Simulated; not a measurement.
Consider SnGeH2 (chair-type functionalised monolayer).

The cell holds 4 atoms: 1 Ge, 1 Sn and 2 H. Its edges and angles: a = 4.397 Å, b = 4.397 Å, c = 31.300 Å, α = 90.0°, β = 90.0°, γ = 120.0°. Vacuum lies along c.

```xyz
4
Lattice="4.3971 0.0000 0.0000 -2.1985 3.8080 0.0000 0.0000 0.0000 31.3000" Properties=species:S:1:pos:R:3
Ge    0.0000    2.5387   16.1293
Sn    2.1985    1.2693   15.3523
H     0.0000    2.5387   17.6834
H     2.1985    1.2693   13.6166
```

The structure was relaxed with PBE. The runs that relaxed it are not among those shown.

Gaps computed with an electronic-structure code without a self-energy: PBE 0.61 eV and PBE0 2.05 eV.

**Question.** What gap should G0W0 on PBE give (6×6×1 mesh, 1016 empty bands, screening to 90 eV, PAW set soft_1 files)?

About 1.19 eV: on its mesh the run moves the gap from 0.61 eV by +0.58 eV. Among the scalar-relativistic levels given, PBE is nearest (−0.58 eV). Bands and cutoff are finite, so the gap is not at the basis limit. The miss can reach some tenths of an eV and take either sign; the mesh is an error of its own. The mesh in the plane is coarse for a sheet; gap and any exciton binding can still move on denser ones. The many-body steps are scalar-relativistic: spin-orbit coupling is not in them.

Wall times of the underlying runs (SnGeH2, 4 atoms, cutoff 420 eV), all on 8 threads of Intel Xeon Platinum 8581C at 2.10GHz (Emerald Rapids), shared host:

| run | level | k-mesh | empty bands | screening cutoff | frequencies | wall time |
| --- | --- | --- | --- | --- | --- | --- |
| SCF and bands | PBE | 6×6×1 | – | – | – | 2.3 s |
| G0W0 | PBE | 6×6×1 | 1016 | 90 eV | contour deformation | 7 min |
| SCF and bands | PBE0 | 3×3×1 | – | – | – | 13 s |

[Paths, hosts, dates, memory and timing lines, banners, echoed tables and standing remarks are left out of the program output.]

[Logs are printed without paths, hosts, clocks, repeated set-up lines and the standing remarks that a program may print on its own settings, such as how far it seeks lower states.]

[Runs of the session that timed out or met a known fault of the program may be left out.]

[Cells called generated may have been cut or substituted from an entry of the Crystallography Open Database or the Materials Project.]

[Hosts, paths, dates, database ids (printed as entryN), source tags and the programs' standing remarks are cut or masked in the printed files.]
